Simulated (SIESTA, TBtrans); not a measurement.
# Transport through 9 atomic layers of GaAs(001), As-terminated, between Pt(100) leads (relaxed at zero bias, lead layers held)

A study of how the conductance of 9 atomic layers of GaAs(001), As-terminated, between Pt(100) leads (relaxed at zero bias, lead layers held) changes with the level of theory. The current runs along the third cell vector; the first and last atoms are layers of the leads.

Calculated with SIESTA 5.4.2 and TBtrans 5.4.2; PBE, numerical atomic orbitals (DZP), PseudoDojo norm-conserving files converted to PSML; other levels are named step by step, in the first sound run; inputs show where later runs differ.

Most raw output is cut from this account.

**1. Set-up**

The cell holds 35 atoms: 26 Pt, 5 As and 4 Ga. Its edges and angles: a = 3.970 Å, b = 3.970 Å, c = 39.015 Å, α = 90.0°, β = 90.0°, γ = 90.0°. Regions: left electrode layer, 8 atoms (8 Pt); scattering region, 19 atoms (10 Pt, 5 As and 4 Ga); right electrode layer, 8 atoms (8 Pt). The structure's axis is c.

**2. Relaxing the channel**

Contact distances set the coupling to the leads, so they are relaxed before any transport step; the lead layers are held so that they stay copies of the electrode cell.

Input file RELAX.fdf:

```
SystemLabel RELAX
NumberOfAtoms 35
NumberOfSpecies 3
%block ChemicalSpeciesLabel
  1 78 Pt
  2 33 As
  3 31 Ga
%endblock ChemicalSpeciesLabel
LatticeConstant 1.0 Ang
%block LatticeVectors
  3.970000 0.000000 0.000000
  0.000000 3.970000 0.000000
  0.000000 0.000000 39.014639
%endblock LatticeVectors
AtomicCoordinatesFormat Ang
%block AtomicCoordinatesAndAtomicSpecies
  0.000000 0.000000 0.992500 1
  1.985000 1.985000 0.992500 1
  1.985000 0.000000 2.977500 1
  0.000000 1.985000 2.977500 1
  0.000000 0.000000 4.962500 1
  1.985000 1.985000 4.962500 1
  1.985000 0.000000 6.947500 1
  0.000000 1.985000 6.947500 1
  0.000000 0.000000 8.932500 1
  1.985000 1.985000 8.932500 1
  1.985000 0.000000 10.917500 1
  0.000000 1.985000 10.917500 1
  0.000000 0.000000 12.642804 2
  1.985000 0.000000 14.110808 3
  1.985000 1.985000 15.578812 2
  0.000000 1.985000 17.046816 3
  0.000000 0.000000 18.514819 2
  1.985000 0.000000 19.982823 3
  1.985000 1.985000 21.450827 2
  0.000000 1.985000 22.918830 3
  0.000000 0.000000 24.386834 2
  1.985000 0.000000 26.112139 1
  0.000000 1.985000 26.112139 1
  0.000000 0.000000 28.097139 1
  1.985000 1.985000 28.097139 1
  1.985000 0.000000 30.082139 1
  0.000000 1.985000 30.082139 1
  0.000000 0.000000 32.067139 1
  1.985000 1.985000 32.067139 1
  1.985000 0.000000 34.052139 1
  0.000000 1.985000 34.052139 1
  0.000000 0.000000 36.037139 1
  1.985000 1.985000 36.037139 1
  1.985000 0.000000 38.022139 1
  0.000000 1.985000 38.022139 1
%endblock AtomicCoordinatesAndAtomicSpecies
XC.Functional GGA
XC.Authors PBE
PAO.BasisSize DZP
PAO.EnergyShift 0.01 Ry
PAO.SplitNorm 0.15
Mesh.Cutoff 200 Ry
ElectronicTemperature 1200 K
Spin non-polarized
MaxSCFIterations 100
SCF.MustConverge false
SCF.DM.Tolerance 0.001
SCF.H.Tolerance 0.01 eV
SCF.Mixer.Method Pulay
SCF.Mixer.Weight 0.1
SCF.Mixer.History 8
WriteMullikenPop 1
%block kgrid.MonkhorstPack
  4 0 0 0.0
  0 4 0 0.0
  0 0 1 0.0
%endblock kgrid.MonkhorstPack
Diag.ParallelOverK true
MD.TypeOfRun Broyden
MD.Steps 14
MD.MaxForceTol 0.1 eV/Ang
MD.MaxDispl 0.15 Ang
Geometry.Must.Converge false
WriteForces true
WriteMDXmol true
%block Geometry.Constraints
  atom [1 -- 8]
  atom [28 -- 35]
%endblock Geometry.Constraints
```

The run is started by

```console
$ OMP_NUM_THREADS=1 mpirun -n 4 siesta RELAX.fdf > relax.out
```

It took 13 min on 4 MPI ranks of Arm Neoverse V1, shared host; peak memory 1.3 GiB.

The steps of the relaxation:

| step | energy less that of the first step (eV) |
| --- | --- |
| 1 | 0.0000 |
| 2 | -0.1535 |
| 3 | -0.3306 |
| 4 | -0.3433 |
| 5 | -0.3589 |
| 6 | -0.3620 |

The atoms that moved most (Å):

| atom | dx | dy | dz | length |
| --- | --- | --- | --- | --- |
| As13 | 0.000 | 0.000 | -0.099 | 0.099 |
| As21 | 0.000 | 0.000 | 0.098 | 0.098 |
| Pt23 | 0.000 | 0.000 | 0.090 | 0.090 |
| Pt11 | 0.000 | 0.000 | -0.088 | 0.088 |
| Pt22 | 0.000 | 0.000 | -0.086 | 0.086 |
| Pt12 | 0.000 | 0.000 | 0.085 | 0.085 |
| Pt25 | 0.000 | 0.000 | 0.057 | 0.057 |
| Pt10 | 0.000 | 0.000 | -0.047 | 0.047 |

The relaxed structure:

```xyz
35
Lattice="3.9700 0.0000 0.0000 0.0000 3.9700 0.0000 0.0000 0.0000 39.0146" Properties=species:S:1:pos:R:3 pbc="T T T"
Pt    0.0000    0.0000    0.9925
Pt    1.9850    1.9850    0.9925
Pt    1.9850    0.0000    2.9775
Pt    0.0000    1.9850    2.9775
Pt    0.0000    0.0000    4.9625
Pt    1.9850    1.9850    4.9625
Pt    1.9850    0.0000    6.9475
Pt    0.0000    1.9850    6.9475
Pt    0.0000    0.0000    8.9400
Pt    1.9850    1.9850    8.8858
Pt    1.9850    0.0000   10.8293
Pt    0.0000    1.9850   11.0024
As    0.0000    0.0000   12.5442
Ga    1.9850    0.0000   14.1473
As    1.9850    1.9850   15.6003
Ga    0.0000    1.9850   17.0674
As    0.0000    0.0000   18.5165
Ga    1.9850    0.0000   19.9644
As    1.9850    1.9850   21.4320
Ga    0.0000    1.9850   22.8818
As    0.0000    0.0000   24.4845
Pt    1.9850    0.0000   26.0259
Pt    0.0000    1.9850   26.2022
Pt    0.0000    0.0000   28.0939
Pt    1.9850    1.9850   28.1538
Pt    1.9850    0.0000   30.1113
Pt    0.0000    1.9850   30.0861
Pt    0.0000    0.0000   32.0671
Pt    1.9850    1.9850   32.0671
Pt    1.9850    0.0000   34.0521
Pt    0.0000    1.9850   34.0521
Pt    0.0000    0.0000   36.0371
Pt    1.9850    1.9850   36.0371
Pt    1.9850    0.0000   38.0221
Pt    0.0000    1.9850   38.0221
```

This step gave:

```
free energy                            : -115111.9179 eV
Fermi energy                           : -2.554 eV
orbitals                               : 656
largest force component on a free atom : 0.08834 eV/Å
geometry steps                         : 7
```

The path lists 6 of the run's 7 geometries; the energy of the last one is missing from the table. From the first geometry to the last the energy changes by -0.367 eV.

**3. One principal layer of the lead**

This step: PBE, numerical atomic orbitals (DZP), PseudoDojo norm-conserving files converted to PSML; periodic bulk run (SIESTA 5.4.2).

System of this step: principal layer of the lead. The cell holds 8 atoms: 8 Pt. Its edges and angles: a = 3.970 Å, b = 3.970 Å, c = 7.940 Å, α = 90.0°, β = 90.0°, γ = 90.0°. The structure's axis is c.

The half-infinite leads enter through self-energies, which come from the Hamiltonian of one bulk principal layer. This run also gives the lead's Fermi level, to which the junction is matched.

Input file ELEC.fdf:

```
SystemLabel ELEC
NumberOfAtoms 8
NumberOfSpecies 3
%block ChemicalSpeciesLabel
  1 78 Pt
  2 33 As
  3 31 Ga
%endblock ChemicalSpeciesLabel
LatticeConstant 1.0 Ang
%block LatticeVectors
  3.970000 0.000000 0.000000
  0.000000 3.970000 0.000000
  0.000000 0.000000 7.940000
%endblock LatticeVectors
AtomicCoordinatesFormat Ang
%block AtomicCoordinatesAndAtomicSpecies
  0.000000 0.000000 0.992500 1
  1.985000 1.985000 0.992500 1
  1.985000 0.000000 2.977500 1
  0.000000 1.985000 2.977500 1
  0.000000 0.000000 4.962500 1
  1.985000 1.985000 4.962500 1
  1.985000 0.000000 6.947500 1
  0.000000 1.985000 6.947500 1
%endblock AtomicCoordinatesAndAtomicSpecies
XC.Functional GGA
XC.Authors PBE
PAO.BasisSize DZP
PAO.EnergyShift 0.01 Ry
PAO.SplitNorm 0.15
Mesh.Cutoff 300 Ry
ElectronicTemperature 300 K
Spin non-polarized
MaxSCFIterations 200
SCF.MustConverge true
SCF.DM.Tolerance 0.0001
SCF.H.Tolerance 0.001 eV
SCF.Mixer.Method Pulay
SCF.Mixer.Weight 0.05
SCF.Mixer.History 10
WriteMullikenPop 1
%block kgrid.MonkhorstPack
  8 0 0 0.0
  0 8 0 0.0
  0 0 12 0.0
%endblock kgrid.MonkhorstPack
Diag.ParallelOverK true
TS.HS.Save true
TS.DE.Save true
```

The run is started by

```console
$ OMP_NUM_THREADS=1 mpirun -n 4 siesta ELEC.fdf > periodic.lead.out
```

The job ended after 26 s (4 MPI ranks; peak memory 0.84 GiB).

Numbers from this step:

```yaml
free_energy: -28419.9113 eV
fermi_energy: -2.060 eV
orbitals: 152
largest_coupling_past_the_next_principal_layer: 0 eV
```

SIESTA lists orbital radii in bohr. The longest on the lead's atoms, 6.39 bohr, is 3.38 Å, so two such orbitals overlap up to 6.77 Å; the nearest atoms of layers two apart are 10.12 Å apart. The projectors of the pseudopotentials let the Hamiltonian reach a little farther than the overlap.

A principal layer may touch only the next one. The stored Hamiltonian has no element past the next layer.

**4. Self-consistent junction, 0 V, case PBE, DZP, periodic**

This step: PBE, numerical atomic orbitals (DZP), PseudoDojo norm-conserving files converted to PSML; periodic run of the junction (SIESTA 5.4.2).

System of this step: 9 atomic layers of GaAs(001), As-terminated, between Pt(100) leads as built, then relaxed. The cell holds 35 atoms: 26 Pt, 5 As and 4 Ga. Cell: a = 3.970 Å, b = 3.970 Å, c = 39.015 Å, α = 90.0°, β = 90.0°, γ = 90.0°. Regions: left electrode layer, 8 atoms (8 Pt); scattering region, 19 atoms (10 Pt, 5 As and 4 Ga); right electrode layer, 8 atoms (8 Pt). The structure's axis is c.

The junction runs as a periodic cell, and its Hamiltonian is saved for the transmission.

Input file DEV.fdf:

```
SystemLabel DEV
NumberOfAtoms 35
NumberOfSpecies 3
%block ChemicalSpeciesLabel
  1 78 Pt
  2 33 As
  3 31 Ga
%endblock ChemicalSpeciesLabel
LatticeConstant 1.0 Ang
%block LatticeVectors
  3.970000 0.000000 0.000000
  0.000000 3.970000 0.000000
  0.000000 0.000000 39.014639
%endblock LatticeVectors
AtomicCoordinatesFormat Ang
%block AtomicCoordinatesAndAtomicSpecies
  0.000000 0.000000 0.992500 1
  1.985000 1.985000 0.992500 1
  1.985000 0.000000 2.977500 1
  0.000000 1.985000 2.977500 1
  0.000000 0.000000 4.962500 1
  1.985000 1.985000 4.962500 1
  1.985000 0.000000 6.947500 1
  0.000000 1.985000 6.947500 1
  -0.000000 0.000000 8.940041 1
  1.985000 1.985000 8.885755 1
  1.985000 -0.000000 10.829279 1
  -0.000000 1.985000 11.002352 1
  0.000000 0.000000 12.544184 2
  1.985000 0.000000 14.147273 3
  1.985000 1.985000 15.600340 2
  -0.000000 1.985000 17.067441 3
  -0.000000 0.000000 18.516534 2
  1.985000 -0.000000 19.964442 3
  1.985000 1.985000 21.432010 2
  0.000000 1.985000 22.881797 3
  0.000000 0.000000 24.484463 2
  1.985000 0.000000 26.025905 1
  0.000000 1.985000 26.202153 1
  0.000000 0.000000 28.093948 1
  1.985000 1.985000 28.153772 1
  1.985000 0.000000 30.111305 1
  0.000000 1.985000 30.086099 1
  0.000000 0.000000 32.067139 1
  1.985000 1.985000 32.067139 1
  1.985000 0.000000 34.052139 1
  0.000000 1.985000 34.052139 1
  0.000000 0.000000 36.037139 1
  1.985000 1.985000 36.037139 1
  1.985000 0.000000 38.022139 1
  0.000000 1.985000 38.022139 1
%endblock AtomicCoordinatesAndAtomicSpecies
XC.Functional GGA
XC.Authors PBE
PAO.BasisSize DZP
PAO.EnergyShift 0.01 Ry
PAO.SplitNorm 0.15
Mesh.Cutoff 300 Ry
ElectronicTemperature 300 K
Spin non-polarized
MaxSCFIterations 200
SCF.MustConverge true
SCF.DM.Tolerance 0.0001
SCF.H.Tolerance 0.001 eV
SCF.Mixer.Method Pulay
SCF.Mixer.Weight 0.05
SCF.Mixer.History 10
WriteMullikenPop 1
%block kgrid.MonkhorstPack
  8 0 0 0.0
  0 8 0 0.0
  0 0 2 0.0
%endblock kgrid.MonkhorstPack
%block TS.Elecs
  Left
  Right
%endblock TS.Elecs
%block TS.Elec.Left
  HS ELEC.TSHS
  DM-init bulk
  chemical-potential Left
  semi-inf-direction -A3
  electrode-position 1
  bulk true
  Eta 0.0001 eV
  Out-of-core false
  tbt.Out-of-core false
%endblock TS.Elec.Left
%block TS.Elec.Right
  HS ELEC.TSHS
  DM-init bulk
  chemical-potential Right
  semi-inf-direction +A3
  electrode-position end -1
  bulk true
  Eta 0.0001 eV
  Out-of-core false
  tbt.Out-of-core false
%endblock TS.Elec.Right
%block TS.ChemPots
  Left
  Right
%endblock TS.ChemPots
%block TS.ChemPot.Left
  mu V/2
  contour.eq
    begin
      C-Left
      T-Left
    end
%endblock TS.ChemPot.Left
%block TS.Contour.C-Left
  part circle
  from -120.0 eV + V/2 to -10 kT + V/2
  points 40
  method g-legendre
%endblock TS.Contour.C-Left
%block TS.Contour.T-Left
  part tail
  from prev to inf
  points 10
  method g-fermi
%endblock TS.Contour.T-Left
%block TS.ChemPot.Right
  mu -V/2
  contour.eq
    begin
      C-Right
      T-Right
    end
%endblock TS.ChemPot.Right
%block TS.Contour.C-Right
  part circle
  from -120.0 eV - V/2 to -10 kT - V/2
  points 40
  method g-legendre
%endblock TS.Contour.C-Right
%block TS.Contour.T-Right
  part tail
  from prev to inf
  points 10
  method g-fermi
%endblock TS.Contour.T-Right
TS.Elecs.Neglect.Principal true
TS.Contours.Eq.Pole 2.5 eV
%block TS.Contours.nEq
  neq
%endblock TS.Contours.nEq
%block TS.Contour.nEq.neq
  part line
  from -|V|/2 - 5 kT to |V|/2 + 5 kT
  delta 0.02 eV
  method mid-rule
%endblock TS.Contour.nEq.neq
Diag.ParallelOverK true
SaveElectrostaticPotential true
DM.UseSaveDM true
SolutionMethod diagon
TS.HS.Save true
```

The run is started by

```console
$ OMP_NUM_THREADS=1 mpirun -n 4 siesta DEV.fdf > periodic.scf0.out
```

Wall time 15 min (4 MPI ranks); peak memory 1.6 GiB.

This step gave:

```
free energy  : -115111.4491 eV
Fermi energy : -2.551 eV
orbitals     : 656
lead step    : -0.004872 eV
```

This run is periodic; the leads' self-energies come in only at the next step. Counted from each run's Fermi level, the end layer's on-site energies lie 0.0049 eV from those of the bulk electrode, a small step on average.

**5. Transmission at zero bias, case PBE, DZP, periodic**

This step: PBE, numerical atomic orbitals (DZP), PseudoDojo norm-conserving files converted to PSML; Hamiltonian of the periodic cell between leads' self-energies (TBtrans 5.4.2).

With the Hamiltonian fixed, the transmission follows on an energy grid along the real axis; no further self-consistency is needed.

Input file TBT.fdf:

```
TS.Voltage 0 eV
TBT.HS DEV.TSHS
%block TBT.k
  14 0 0 0.0
  0 14 0 0.0
  0 0 1 0.0
%endblock TBT.k
%block TBT.Contour.line
  from -1.02 eV to 1.02 eV
  delta 0.04 eV
  method mid-rule
%endblock TBT.Contour.line
TBT.T.Bulk true
TBT.DOS.Gf true
TBT.T.Eig 0
TBT.Elecs.Eta 0.0001 eV
%include DEV.fdf
```

The run is started by

```console
$ OMP_NUM_THREADS=1 mpirun -n 4 tbtrans TBT.fdf > periodic.tbt0.out
```

Elapsed: 8.5 min, on 4 MPI ranks; peak memory 0.24 GiB.

This step gave:

* transmission at the Fermi level: 0.1294
* open channels of the lead: 4.118
* conductance: 0.1383 G₀
* conductance per area: 6.80e13 S/m²

One spin. The transmission by energy, zero at the Fermi level:

| energy (eV) | transmission |
| --- | --- |
| -1.000 | 0.0979 |
| -0.960 | 0.0888 |
| -0.880 | 0.0702 |
| -0.840 | 0.0666 |
| -0.800 | 0.0685 |
| -0.720 | 0.0706 |
| -0.680 | 0.0761 |
| -0.640 | 0.0854 |
| -0.560 | 0.0900 |
| -0.520 | 0.0875 |
| -0.440 | 0.110 |
| -0.400 | 0.106 |
| -0.360 | 0.109 |
| -0.280 | 0.128 |
| -0.240 | 0.127 |
| -0.200 | 0.126 |
| -0.120 | 0.136 |
| -0.080 | 0.126 |
| -0.040 | 0.168 |
| 0.000 | 0.129 |
| 0.040 | 0.127 |
| 0.080 | 0.140 |
| 0.120 | 0.154 |
| 0.160 | 0.166 |
| 0.200 | 0.160 |
| 0.240 | 0.149 |
| 0.280 | 0.160 |
| 0.320 | 0.167 |
| 0.360 | 0.136 |
| 0.400 | 0.120 |
| 0.440 | 0.120 |
| 0.520 | 0.125 |
| 0.560 | 0.130 |
| 0.640 | 0.143 |
| 0.680 | 0.146 |
| 0.720 | 0.147 |
| 0.800 | 0.182 |
| 0.840 | 0.210 |
| 0.880 | 0.206 |
| 0.960 | 0.229 |
| 1.000 | 0.260 |

At the mean Fermi level; k in fractions of b1, b2. Transmission by k, the first 40 of 100 rows:

| k1 | k2 | weight | t |
| --- | --- | --- | --- |
| -0.4286 | 0 | 0.0102 | 0.3143 |
| -0.3571 | 0 | 0.0102 | 0.3732 |
| -0.2857 | 0 | 0.0102 | 0.2492 |
| -0.2143 | 0 | 0.0102 | 0.1426 |
| -0.1429 | 0 | 0.0102 | 0.3748 |
| -0.07143 | 0 | 0.0102 | 0.6288 |
| 0 | 0 | 0.005102 | 0.7337 |
| 0.5 | 0 | 0.005102 | 0.2445 |
| -0.4286 | 0.07143 | 0.0102 | 0.3482 |
| -0.3571 | 0.07143 | 0.0102 | 0.4696 |
| -0.2857 | 0.07143 | 0.0102 | 0.2518 |
| -0.2143 | 0.07143 | 0.0102 | 0.1711 |
| -0.1429 | 0.07143 | 0.0102 | 0.1488 |
| -0.07143 | 0.07143 | 0.0102 | 0.2916 |
| 0 | 0.07143 | 0.0102 | 0.6126 |
| 0.07143 | 0.07143 | 0.0102 | 0.2916 |
| 0.1429 | 0.07143 | 0.0102 | 0.1488 |
| 0.2143 | 0.07143 | 0.0102 | 0.1711 |
| 0.2857 | 0.07143 | 0.0102 | 0.2518 |
| 0.3571 | 0.07143 | 0.0102 | 0.4696 |
| 0.4286 | 0.07143 | 0.0102 | 0.3482 |
| 0.5 | 0.07143 | 0.0102 | 0.1938 |
| -0.4286 | 0.1429 | 0.0102 | 0.04263 |
| -0.3571 | 0.1429 | 0.0102 | 0.0183 |
| -0.2857 | 0.1429 | 0.0102 | 0.05851 |
| -0.2143 | 0.1429 | 0.0102 | 0.04171 |
| -0.1429 | 0.1429 | 0.0102 | 0.2867 |
| -0.07143 | 0.1429 | 0.0102 | 0.1508 |
| 0 | 0.1429 | 0.0102 | 0.3671 |
| 0.07143 | 0.1429 | 0.0102 | 0.1508 |
| 0.1429 | 0.1429 | 0.0102 | 0.2867 |
| 0.2143 | 0.1429 | 0.0102 | 0.04171 |
| 0.2857 | 0.1429 | 0.0102 | 0.05851 |
| 0.3571 | 0.1429 | 0.0102 | 0.0183 |
| 0.4286 | 0.1429 | 0.0102 | 0.04263 |
| 0.5 | 0.1429 | 0.0102 | 0.0243 |
| -0.4286 | 0.2143 | 0.0102 | 2.14e-6 |
| -0.3571 | 0.2143 | 0.0102 | 8.03e-4 |
| -0.2857 | 0.2143 | 0.0102 | 0.009827 |
| -0.2143 | 0.2143 | 0.0102 | 0.01809 |

Mulliken DOS an atom, one spin over height of the atomic layer and energy from the Fermi level.

Ten even steps from '0' (0.03 states/eV) to '9' (1.36 states/eV), each cell a mean:
```
11100000001100
01100000001100
11000000000100
11100000001111
11100000001111
11000000000110
21000000000111
32100000001233
34100000001334
42000000000245
94110000000357
63000000000368
73000000000368
74010000010478
64000000000466
63000000000355
63000000000355
63000000000355
53000000000353
53000000000353
54000000000454
44000000000454
```
Columns: height of the atomic layer (Å) from 8.91 to 30.1 (not evenly spaced); rows upwards: energy from the Fermi level (eV) from -1 to 1.

One spin. The open channels of the lead by energy, zero at the Fermi level:

| energy (eV) | open channels of the lead |
| --- | --- |
| -1.000 | 3.94 |
| -0.960 | 3.92 |
| -0.880 | 3.98 |
| -0.840 | 3.83 |
| -0.800 | 3.92 |
| -0.720 | 4.00 |
| -0.680 | 3.92 |
| -0.640 | 4.12 |
| -0.560 | 4.46 |
| -0.520 | 4.26 |
| -0.440 | 4.26 |
| -0.400 | 4.26 |
| -0.360 | 4.38 |
| -0.280 | 4.67 |
| -0.240 | 4.79 |
| -0.200 | 5.02 |
| -0.120 | 4.89 |
| -0.080 | 4.75 |
| -0.040 | 4.44 |
| 0.000 | 4.12 |
| 0.040 | 3.74 |
| 0.080 | 3.53 |
| 0.120 | 3.07 |
| 0.200 | 2.47 |
| 0.240 | 2.45 |
| 0.280 | 2.37 |
| 0.360 | 1.88 |
| 0.400 | 1.86 |
| 0.440 | 1.87 |
| 0.520 | 1.58 |
| 0.560 | 1.58 |
| 0.640 | 1.70 |
| 0.680 | 1.74 |
| 0.720 | 1.78 |
| 0.800 | 1.70 |
| 0.840 | 1.70 |
| 0.880 | 1.70 |
| 0.960 | 1.70 |
| 1.000 | 1.70 |

One spin; device region. Density of states, device against energy, zero at the Fermi level; read off at these points:

| energy (eV) | density of states, device (states/eV) |
| --- | --- |
| -1.000 | 7.50 |
| -0.960 | 7.01 |
| -0.880 | 6.97 |
| -0.840 | 7.26 |
| -0.800 | 6.64 |
| -0.720 | 6.65 |
| -0.680 | 7.03 |
| -0.640 | 7.37 |
| -0.560 | 8.27 |
| -0.520 | 7.90 |
| -0.440 | 7.76 |
| -0.400 | 7.84 |
| -0.360 | 8.31 |
| -0.280 | 9.12 |
| -0.240 | 10.5 |
| -0.200 | 10.1 |
| -0.120 | 8.49 |
| -0.080 | 8.31 |
| -0.040 | 9.32 |
| 0.000 | 7.92 |
| 0.040 | 11.3 |
| 0.080 | 7.29 |
| 0.120 | 6.66 |
| 0.200 | 6.98 |
| 0.240 | 5.92 |
| 0.280 | 6.13 |
| 0.360 | 4.92 |
| 0.400 | 3.36 |
| 0.440 | 3.10 |
| 0.520 | 2.50 |
| 0.560 | 2.55 |
| 0.640 | 3.10 |
| 0.680 | 2.94 |
| 0.720 | 2.91 |
| 0.800 | 2.46 |
| 0.840 | 2.73 |
| 0.880 | 2.60 |
| 0.960 | 2.56 |
| 1.000 | 3.13 |

The conductance is 0.138 G0. By hand: With G0 = 2e²/h = 77.48 µS, G = 0.138 × 77.48 µS = 10.7 µS, a resistance of 93.3 kΩ a cell. Per area that is a resistance of 0.0147 Ω µm².

[end of part 1 of 2]

[Logs are printed without paths, hosts, clocks, repeated set-up lines and the standing remarks that a program may print on its own settings, such as how far it seeks lower states.]

[Hosts, paths, dates, database ids (printed as entryN), source tags and the programs' standing remarks are cut or masked in the printed files.]
